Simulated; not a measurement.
# PtS2/PtS2 (1T bilayer): band gap by G0W0 on PBE

Wanted: the gap of PtS2/PtS2 (1T bilayer) with a many-body correction, and the time that it takes.

Method: PBE, then G0W0 on it, plane waves, PAW.

## (1) The starting structure

The cell holds 6 atoms: 2 Pt and 4 S. Cell: a = 3.570 Å, b = 3.570 Å, c = 43.100 Å, α = 90.0°, β = 90.0°, γ = 120.0°. Regions: layer 1 (PtS2), 3 atoms (1 Pt and 2 S); layer 2 (PtS2), 3 atoms (1 Pt and 2 S). Vacuum lies along c.

The start is a generated structure, not a measured one. At the settings of the band run the largest force is still 0.10 eV/Å. Spin-orbit coupling is left out unless a step names it. The Coulomb interaction is cut off across the vacuum.

## (2) Relaxation

The structure is relaxed first.

This step: DFT, PBE-D3(BJ), plane waves, PAW; PAW set soft_1.

File input.yaml:

```yaml
crystal:
  lattice:
    - [3.57, 0.0, 0.0]
    - [-1.785, 3.0917106915, 0.0]
    - [0.0, 0.0, 43.1]
  atoms:
    - { symbol: Pt, position: [0.0, 0.0, 0.4364269142] }
    - { symbol: S, position: [0.3333333333, 0.6666666667, 0.4651972158] }
    - { symbol: S, position: [0.6666666667, 0.3333333333, 0.4076566125] }
    - { symbol: Pt, position: [0.3333333333, 0.6666666667, 0.5635730858] }
    - { symbol: S, position: [0.0, 0.0, 0.5923433875] }
    - { symbol: S, position: [0.6666666667, 0.3333333333, 0.5348027842] }
  periodic: [true, true, false]
kpoints:
  mp_grid: { grid: [9, 9, 1] }
hamiltonian:
  xc: pbe
  dispersion: d3bj
  pseudopotentials: { kind: paw, paw: { folder: soft_1 } }
scf:
  occupations: { method: fermi_dirac, width: 0.02 }
relax:
  f_tol: 0.01
  max_steps: 100
  cell: {}
```

Started as:

```bash
dft run input.yaml --threads 4 --pin off --max-ram 17510MiB --backend cpu --events-out ev --progress --plain --runs-dir out
```

Numbers of over 12 decimals in the logs are rounded to 6 here.

The program printed:

```text
Engine: dft, aarch64-unknown-linux-gnu
Pseudopotentials: kind: paw
Pseudopotential: Pt, paw, valence charge 18, recommended cutoff 420 eV (normal), soft_1/Pt.paw
Pseudopotential: S, paw, valence charge 6, recommended cutoff 420 eV (normal), soft_1/S.paw
Functional definition: PBE
  parameter kappa = 0.804
  parameter beta = 0.066725
  exchange = pbe_x(kappa = kappa, mu = beta*pi^2/3)
  correlation = pbe_c(beta = beta)
Crystal: 6 atoms, lattice volume = 475.712 Å³
Basis set: ecut = 420 eV, 9151 PW (Γ), exchange–correlation on 48×48×600 points (8 copies of the dense FFT grid, shifted against one another)
Bands: 36, of which v1, the nominal top of the filled ones, is band 30 counted from 1 (29 counted from 0)
Symmetry: 6 space group operations
Space group: P3m1 (ITA 156), of the structure as read, at distance tolerance 7.8e-5 Å
k-points: 12 of 81 (time reversal used)
Non-local potential: Pt, projectors of the file, l = 0: 3, l = 1: 2, l = 2: 2, l = 3: 1
Non-local potential: S, projectors of the file, l = 0: 2, l = 1: 2, l = 2: 1
PAW form: soft (Blöchl's): semilocal exchange-correlation on the pseudo side does not see the compensation charge
PAW one-centre angular grid: Pt, 590 points (default); XC on 64 Gauss nodes
PAW one-centre angular grid: S, 110 points (default); XC on 64 Gauss nodes
Initial density: superposition of atomic densities (neutral atoms: chi_scale 0, normalization atom)
Initial wavefunctions: pseudopotential atomic-orbital guess
Functional: x = pbe(κ = 0.804, μ = 0.219515), c = pbe(β = 0.066725)
SCF iter   1: F=—  HF=-28664.462068 eV  |F-HF|=—  |Δ(HF+E_count)|=         —  Δρ=4.93e-2  dr2=1.42e1  ethr=3.10e-3  ⟨swp⟩=18.9  Hψ=3586  notcnv=0
preconditioner: auto → Resta (q_TF=auto, 1.932 Å⁻¹)  ε∞=2.8  [insulator: Δε(μ)=1.500 eV  Ē_g=8.398 eV  σ=0.020 eV  W_gap=1.00  n_scr=26 (ndim 8)  ℏωp=11.3 eV  f_vac=0.730  D(μ)=0.00/eV (n_scr^D=0)  ε∞_Penn≈2.8  vacuum switching on, ρ_ref=5.1e-3 e/Å³]
SCF iter   2: F=—  HF=-28662.947146 eV  |F-HF|=—  |Δ(HF+E_count)|=    1.51e0  Δρ=2.70e-2  dr2=5.98e0  ethr=3.10e-3  ⟨swp⟩=4.7  Hψ=1428  notcnv=0  defer=24
SCF iter   3: F=—  HF=-28661.813545 eV  |F-HF|=—  |Δ(HF+E_count)|=    1.13e0  Δρ=1.04e-2  dr2=1.78e-1  ethr=3.10e-3  ⟨swp⟩=4.1  Hψ=1102  notcnv=0  defer=23
SCF iter   4: F=—  HF=-28661.820560 eV  |F-HF|=—  |Δ(HF+E_count)|=   7.01e-3  Δρ=2.27e-3  dr2=1.23e-1  ethr=2.97e-4  ⟨swp⟩=3.6  Hψ=1081  notcnv=0  defer=24
SCF iter   5: F=—  HF=-28661.809436 eV  |F-HF|=—  |Δ(HF+E_count)|=   1.11e-2  Δρ=1.23e-3  dr2=1.29e-2  ethr=2.06e-4  ⟨swp⟩=3.4  Hψ=704  notcnv=0  defer=24
SCF iter   6: F=—  HF=-28661.808676 eV  |F-HF|=—  |Δ(HF+E_count)|=   7.61e-4  Δρ=3.93e-4  dr2=1.88e-3  ethr=2.14e-5  ⟨swp⟩=3.8  Hψ=1084  notcnv=0  defer=24
SCF iter   7: F=—  HF=-28661.808708 eV  |F-HF|=—  |Δ(HF+E_count)|=   3.24e-5  Δρ=2.06e-4  dr2=1.18e-3  ethr=3.13e-6  ⟨swp⟩=3.0  Hψ=792  notcnv=0  defer=24
SCF iter   8: F=—  HF=-28661.808639 eV  |F-HF|=—  |Δ(HF+E_count)|=   6.94e-5  Δρ=6.81e-5  dr2=8.29e-5  ethr=1.97e-6  ⟨swp⟩=2.6  Hψ=582  notcnv=0  defer=24
SCF iter   9: F=—  HF=-28661.808499 eV  |F-HF|=—  |Δ(HF+E_count)|=   1.40e-4  Δρ=3.72e-5  dr2=9.09e-6  ethr=1.38e-7  ⟨swp⟩=3.2  Hψ=821  notcnv=0  defer=24
SCF iter  10: F=—  HF=-28661.808503 eV  |F-HF|=—  |Δ(HF+E_count)|=   4.03e-6  Δρ=1.58e-5  dr2=1.75e-6  ethr=1.51e-8  ⟨swp⟩=3.0  Hψ=814  notcnv=0  defer=24
SCF iter  11: F=-28661.808504 eV  HF=-28661.808504 eV  |F-HF|=9.86e-8  |Δ(HF+E_count)|=   8.69e-7  Δρ=4.21e-6  dr2=8.02e-8  ethr=1.67e-10  ⟨swp⟩=6.2  Hψ=2715  notcnv=0
SCF 1 converged in 11 iterations: F = -28661.808504 eV  dr2 = 8.02e-8
  greatest PAW one-centre occupation: 1.000 electrons in one spin orbital (limit 2), on the Pt atom at site 0 (counted from 0), in its partial waves of l = 0
relax step   1: F+E_penalty+E_count = -28661.80850390 eV  Δ(F+E_penalty+E_count) = +0.000e0 eV  max|allowed force component| = 1.742e-1 eV/Å  Δτ_max = 0.0000 Å  P = -2.860 N/m  Ω = 475.712 Å³  fix = [c, alpha, beta]  reactions: c +0.000 N/m  (11 SCF iters, dr2 threshold 1.00e-7 eV, accepted)
[...]
relax step   2: F+E_penalty+E_count = -28661.84562991 eV  Δ(F+E_penalty+E_count) = -3.713e-2 eV  max|allowed force component| = 1.225e-1 eV/Å  Δτ_max = 0.1921 Å  P = +0.446 N/m  Ω = 467.355 Å³  energy of the carried Pulay correction = +5.316e-4 eV  fix = [c, alpha, beta]  reactions: c +0.000 N/m  (11 SCF iters, dr2 threshold 6.00e-7 eV, accepted)
[...]
relax step   3: F+E_penalty+E_count = -28661.84768663 eV  Δ(F+E_penalty+E_count) = -2.057e-3 eV  max|allowed force component| = 2.730e-2 eV/Å  Δτ_max = 0.0455 Å  P = -0.014 N/m  Ω = 469.640 Å³  energy of the carried Pulay correction = +3.853e-4 eV  fix = [c, alpha, beta]  reactions: c -0.000 N/m  (8 SCF iters, dr2 threshold 6.00e-7 eV, accepted)
[...]
relax step   4: F+E_penalty+E_count = -28661.84805150 eV  Δ(F+E_penalty+E_count) = -3.649e-4 eV  max|allowed force component| = 1.818e-2 eV/Å  Δτ_max = 0.0142 Å  P = +0.036 N/m  Ω = 469.610 Å³  energy of the carried Pulay correction = +3.873e-4 eV  fix = [c, alpha, beta]  reactions: c +0.000 N/m  (9 SCF iters, dr2 threshold 4.66e-8 eV, accepted)
[...]
relax step   5: F+E_penalty+E_count = -28661.84804785 eV  Δ(F+E_penalty+E_count) = +3.650e-6 eV  max|allowed force component| = 2.649e-2 eV/Å  Δτ_max = 0.0078 Å  P = +0.100 N/m  Ω = 469.834 Å³  energy of the carried Pulay correction = +3.730e-4 eV  fix = [c, alpha, beta]  reactions: c +0.000 N/m  (9 SCF iters, dr2 threshold 2.07e-8 eV, accepted)
[...]
relax step   6: F+E_penalty+E_count = -28661.84808935 eV  Δ(F+E_penalty+E_count) = -4.150e-5 eV  max|allowed force component| = 4.044e-4 eV/Å  Δτ_max = 0.0012 Å  P = +0.002 N/m  Ω = 469.922 Å³  energy of the carried Pulay correction = +3.674e-4 eV  fix = [c, alpha, beta]  reactions: c +0.000 N/m  (7 SCF iters, dr2 threshold 4.39e-8 eV, accepted)
[...]
relax step   7: F+E_penalty+E_count = -28661.84772318 eV  Δ(F+E_penalty+E_count) = +3.662e-4 eV  max|allowed force component| = 4.119e-4 eV/Å  Δτ_max = 0.0000 Å  P = +0.004 N/m  Ω = 469.922 Å³  fix = [c, alpha, beta]  reactions: c +0.000 N/m  stress off target by 3.72e-3 N/m on what of the cell is left free  SCF on the basis re-selected at this cell (its energy is not comparable with the rows above)  (8 SCF iters)
basis re-selected at this cell: Δ(F+E_penalty+E_count) = +3.662e-4 eV, ΔP = +0.002 N/m vs the last step (what re-selecting the basis moved, of the pressure what is left beyond the Pulay correction that the steps carried, after the strain that the cell walked since its last selection, with what the two solves' SCF thresholds leave and, on support functions, any second-order correction that the steps lacked; it is no m [...]
SCF converged after 8 iterations
Free energy (F): -28661.847723 eV
Harris-Foulkes:  -28661.847723 eV  (|F-HF|=6.91e-11)
Internal energy: -28661.847723 eV  (E = F + TS)
E sigma→0 (E₀):  -28661.847723 eV
Fermi energy:    -5.213170 eV
--- Per-component energies (eV) ---
  E_band       = -1617.537961
  E_kinetic    = 1611.618309
  E_local      = -234110.277428  (includes V_loc(G=0)·N_el)
  E_nonlocal   = 543.834189
  E_hartree    = 115941.118565
  E_xc         = -819.077618
  E_vxc        = -872.074281  (∫ρ·V_xc dr)
  E_paw        = -21400.839573  (= ΣΔE_a)
  E_vpaw       = -672.878267  (= ΣTr[D̂ρ^β])
  E_aug_tail   = 0.002221  (compensation charges beyond the density's cutoff)
  E_ewald      = 109573.819557
  E_disp       = -2.045945  (pairwise vdW)
  E_smearing   = -0.000000  (= −TS)
  E_closure    = -0.000000  (closes the sum)
  Σ components = -28661.847723   (vs F -28661.847723, Δ=0.00e0)
--- Forces (eV/Å), atoms counted from 1 ---
  atom   1  Pt     0.00000000     0.00000000    -0.00041177
  atom   2  S      0.00000000     0.00000000     0.00027702
  atom   3  S     -0.00000000     0.00000000     0.00004413
  atom   4  Pt     0.00000000     0.00000000     0.00026219
  atom   5  S      0.00000000    -0.00000000     0.00006591
  atom   6  S      0.00000000    -0.00000000    -0.00023687
  max |Σ_I F_I| component: 6.13e-7 eV/Å
--- 2D stress c σ (N/m, compression-positive) ---
        0.003719      -0.000000       0.000000
       -0.000000       0.003719      -0.000000
        0.000000      -0.000000       0.000000
  P = ½ c Tr σ = 0.0037 N/m
--- Relaxed structure (6 steps of the walk, 6 accepted, 1 SCFs on fresh bases) ---
  F+E_penalty+E_count = -28661.84772318 eV   max|allowed force component| = 4.119e-4 eV/Å   (the final SCF, on the basis selected at the relaxed cell)
  cell:  # Å, volume = 469.9215 Å³
    - [3.548205, -1.6131452369674423e-18, 0]
    - [-1.774103, 3.072836, 0]
    - [0, 0, 43.1]
  atoms:
    - { symbol: Pt, position: [0, 0, 0.440558] }
    - { symbol: S, position: [0.333333, 0.666667, 0.468982] }
    - { symbol: S, position: [0.666667, 0.333333, 0.411740] }
    - { symbol: Pt, position: [0.333333, 0.666667, 0.559501] }
    - { symbol: S, position: [0, 0, 0.588281] }
    - { symbol: S, position: [0.666667, 0.333333, 0.530938] }
```

Elapsed: 31 s, on 4 threads of Arm Neoverse V2, shared host; peak memory 0.81 GiB; 1.9 min of CPU time.

Relaxation path:

```
step  energy less that of the first step (eV)  largest force component (eV/Å)  volume (Å³)
   1                                   0.0000                          0.1742       475.71
   2                                  -0.0371                          0.1225       467.36
   3                                  -0.0392                          0.0273       469.64
   4                                  -0.0395                          0.0182       469.61
   5                                  -0.0395                          0.0265       469.83
   6                                  -0.0396                          0.0004       469.92
  7*                                  -0.0392                          0.0004       469.92
```

Relaxation steps marked * repeat the geometry before them on a plane-wave basis chosen anew for their cell, so energy and pressure can jump there.

Forces are held to the 6 operations that the run works with; a distortion that breaks them can't arise in this run.

```
cell as run  before  after  change
      a (Å)   3.570  3.548  -0.6 %
      b (Å)   3.570  3.548  -0.6 %
```

The atoms that moved most (Å, along periodic axes as changes of fractional coordinates times the final cell, across vacuum about the mean position):

```
atom     dx     dy      dz  length
 Pt1  0.000  0.000   0.178   0.178
  S3  0.000  0.000   0.176   0.176
 Pt4  0.000  0.000  -0.176   0.176
  S5  0.000  0.000  -0.175   0.175
  S6  0.000  0.000  -0.167   0.167
  S2  0.000  0.000   0.163   0.163
```

The relaxed structure:

```xyz
6
Lattice="3.5482 0.0000 0.0000 -1.7741 3.0728 0.0000 0.0000 0.0000 43.1000" Properties=species:S:1:pos:R:3
Pt    0.0000    0.0000   18.9881
S     0.0000    2.0486   20.2131
S     1.7741    1.0243   17.7460
Pt    0.0000    2.0486   24.1145
S     0.0000    0.0000   25.3549
S     1.7741    1.0243   22.8834
```

## (3) The PBE band structure

Levels along a band path and on the mesh show where this functional puts the band edges.

This step: DFT, PBE, plane waves, PAW; PAW set soft_1.

The cell differs from the one that the last finished run ended in (c 43.100 → 38.400 Å).

File input.yaml:

```yaml
crystal:
  lattice:
    - [3.5482051191, 0.0, 0.0]
    - [-1.7741025596, 3.072835771, 0.0]
    - [0.0, 0.0, 38.4]
  atoms:
    - { symbol: Pt, position: [0.0, 0.0, 0.4332705896] }
    - { symbol: S, position: [0.3333333333, 0.6666666667, 0.4651733962] }
    - { symbol: S, position: [0.6666666667, 0.3333333333, 0.4009256785] }
    - { symbol: Pt, position: [0.3333333333, 0.6666666667, 0.5667712409] }
    - { symbol: S, position: [0.0, 0.0, 0.5990743215] }
    - { symbol: S, position: [0.6666666667, 0.3333333333, 0.53471209] }
  periodic: [true, true, false]
kpoints:
  mp_grid: { grid: [6, 6, 1] }
  band_path:
    path:
      - [0, 0, 0]
      - [0.5, 0, 0]
      - [0.3333333333333, 0.3333333333333, 0]
      - [0, 0, 0]
    npoints: 10
hamiltonian:
  xc: pbe
  pseudopotentials: { kind: paw, paw: { folder: soft_1 } }
scf:
  occupations: { method: fermi_dirac, width: 0.02 }
  n_extra_bands: 6
output:
  eigenvalues: true
  forces: true
  stress: true
  write_density: true
  write_potential: true
  elf: true
  volumetric_format: npy
```

The program printed:

```text
[...]
Crystal: 6 atoms, lattice volume = 418.677 Å³
Basis set: ecut = 420 eV, 8067 PW (Γ), exchange–correlation on 48×48×540 points (8 copies of the dense FFT grid, shifted against one another)
Bands: 36, of which v1, the nominal top of the filled ones, is band 30 counted from 1 (29 counted from 0)
Symmetry: 6 space group operations
[...]
k-points: 7 of 36 (time reversal used)
[...]
SCF iter   1: F=—  HF=-28662.435063 eV  |F-HF|=—  |Δ(HF+E_count)|=         —  Δρ=5.23e-2  dr2=1.40e1  ethr=3.10e-3  ⟨swp⟩=18.0  Hψ=2083  notcnv=0
[...]
SCF iter  12: F=-28659.801082 eV  HF=-28659.801082 eV  |F-HF|=4.79e-9  |Δ(HF+E_count)|=   1.35e-7  Δρ=1.23e-6  dr2=1.36e-8  ethr=1.67e-10  ⟨swp⟩=30.4  Hψ=3086  notcnv=0
SCF 1 converged in 12 iterations: F = -28659.801082 eV  dr2 = 1.36e-8
[...]
NSCF: frozen V_eff on 31 k-points
SCF converged after 12 iterations
Free energy (F): -28659.801082 eV
[...]
Internal energy: -28659.801082 eV  (E = F + TS)
E sigma→0 (E₀):  -28659.801082 eV
Fermi energy:    -5.137727 eV
[...]
--- Forces (eV/Å), atoms counted from 1 ---
  atom   1  Pt    -0.00000000     0.00000000    -0.10347644
  atom   2  S     -0.00000000     0.00000000    -0.04568542
  atom   3  S      0.00000000    -0.00000000    -0.09459968
  atom   4  Pt    -0.00000000     0.00000000     0.09653524
  atom   5  S      0.00000000    -0.00000000     0.09639039
  atom   6  S      0.00000000     0.00000000     0.05086429
  max |Σ_I F_I| component: 2.84e-5 eV/Å
--- 2D stress c σ (N/m, compression-positive) ---
        3.147574       0.000000       0.000000
        0.000000       3.147574       0.000000
        0.000000       0.000000       0.000000
  P = ½ c Tr σ = 3.1476 N/m
--- Band table (eV; the first three rows and the last of 7) ---
  k-point 0: bands = [... 26 lower, -6.7406, -6.5629, -6.5629, -6.1023, -3.2641, -3.2641, -3.0308, -3.0308, ... 2 higher]
  k-point 1: bands = [... 26 lower, -6.5917, -6.4866, -6.4268, -5.8025, -4.3265, -4.1124, -3.6299, -3.3362, ... 2 higher]
  k-point 2: bands = [... 26 lower, -7.3162, -7.1248, -6.9986, -6.5924, -4.4031, -3.7953, -3.7032, -3.3436, ... 2 higher]
  k-point 6: bands = [... 26 lower, -7.2651, -7.1302, -6.9684, -6.9553, -4.4823, -4.2774, -4.1624, -3.7953, ... 2 higher]
```

It took 8.2 s on 4 threads; peak memory 0.79 GiB.

In the SCF lines HF is the Harris–Foulkes energy and dr2 the Hartree energy of the density residual, in eV; the loop may stop once dr2 is under the threshold and the program's other checks hold. Hψ counts applications of the Hamiltonian.

This step gave:

```yaml
filled_bands: 30
gap: 1.036 eV
valence_top_at: k = (0.067, 0.067, 0.000)
conduction_bottom_at: k = (0.250, 0.000, 0.000)
least_direct_gap: 1.395 eV
cell_height: 38.4 Å
thickness_between_outer_atoms: 7.609 Å
ionisation_potential_top_face: 5.693 eV
electron_affinity_top_face: 4.657 eV
```

Over mesh and path the gap is 1.036 eV, from k = (0.067, 0.067, 0.000) to k = (0.250, 0.000, 0.000). The least direct gap found is 1.395 eV, at k = (0.200, 0.000, 0.000). On the 6×6×1 mesh alone the same run gives 1.320 eV, so that mesh misses an edge of PBE: 1.320 − 1.036 = +0.284 eV.

The electronic bands at the labelled points (eV, zero at the top of the highest nominally filled band):

```
  point  band 27  band 28  band 29  band 30  band 31  band 32  band 33  band 34
      Γ    -0.99    -0.81    -0.81    -0.35     2.49     2.49     2.72     2.72
halfway    -1.10    -0.92    -0.89    -0.43     1.04     1.65     2.01     2.33
      M    -2.39    -2.24    -2.18    -1.82     2.15     2.18     2.33     2.58
halfway    -1.82    -1.68    -1.43    -1.26     1.55     1.66     2.08     2.20
      K    -1.51    -1.38    -1.22    -1.20     1.27     1.48     1.59     1.96
halfway    -1.30    -0.99    -0.73    -0.42     1.30     1.45     1.64     2.02
      Γ    -0.99    -0.81    -0.81    -0.35     2.49     2.49     2.72     2.72
```

ELF in the ca plane at fractional y = 0.000, with atoms of Pt and S within 0.2 Å of it. It is the smooth field of the valence electrons, not physical close to the nuclei.

Values, 5 rows by 16 columns, each cell a mean:
```
0.00 0.00 0.00 0.00 0.00 0.01 0.05 0.27 0.52 0.40 0.13 0.02 0.07 0.16 0.61 0.69
0.00 0.00 0.00 0.00 0.00 0.07 0.36 0.50 0.29 0.41 0.40 0.14 0.49 0.29 0.42 0.53
0.00 0.00 0.00 0.00 0.01 0.14 0.58 0.65 0.25 0.49 0.55 0.22 0.71 0.37 0.28 0.13
0.00 0.00 0.00 0.00 0.00 0.04 0.24 0.40 0.35 0.36 0.30 0.10 0.35 0.24 0.54 0.70
0.00 0.00 0.00 0.00 0.00 0.00 0.03 0.29 0.57 0.46 0.11 0.01 0.03 0.15 0.53 0.59
```
Columns run along c (16.0 Å, from fractional 0.21 to 0.63 of the cell), rows up along a (3.5 Å). Atoms in or near the plane, at fractional coordinates: Pt at (0.43, 0.00), S at (0.60, 0.00).

Electrostatic potential energy in the ca plane at fractional y = 0.000, with atoms of Pt and S within 0.2 Å of it. With pseudopotentials it is smooth inside the atoms' cores, unlike the true potential.

Ten even steps from '0' (-51 eV) to '9' (0 eV), each cell a mean:
```
99999999999999999999850000589999999999840104
99999999999999999999973113799999999999874347
99999999999999999999988778889999999888888889
99999999999999999998888998888999988887788999
99999999999999999998888998888999988877788999
99999999999999999999888888889999998888888999
99999999999999999999986446899999999998887678
99999999999999999999961001689999999999861016
99999999999999999999850000489999999999830213
```
Columns run along c (16.0 Å, from fractional 0.21 to 0.63 of the cell; values clipped at the 3rd and 97th percentile), rows up along a (3.5 Å). Atoms in or near the plane, at fractional coordinates: Pt at (0.43, 0.00), S at (0.60, 0.00).

(Part 1 of 2 ends here.)

[Paths, hosts, dates, memory and timing lines, banners, echoed tables and standing remarks are left out of the program output.]

[Logs are printed without paths, hosts, clocks, repeated set-up lines and the standing remarks that a program may print on its own settings, such as how far it seeks lower states.]

[Runs of the session that timed out or met a known fault of the program may be left out.]

[Cells called generated may have been cut or substituted from an entry of the Crystallography Open Database or the Materials Project.]

[Hosts, paths, dates, database ids (printed as entryN), source tags and the programs' standing remarks are cut or masked in the printed files.]
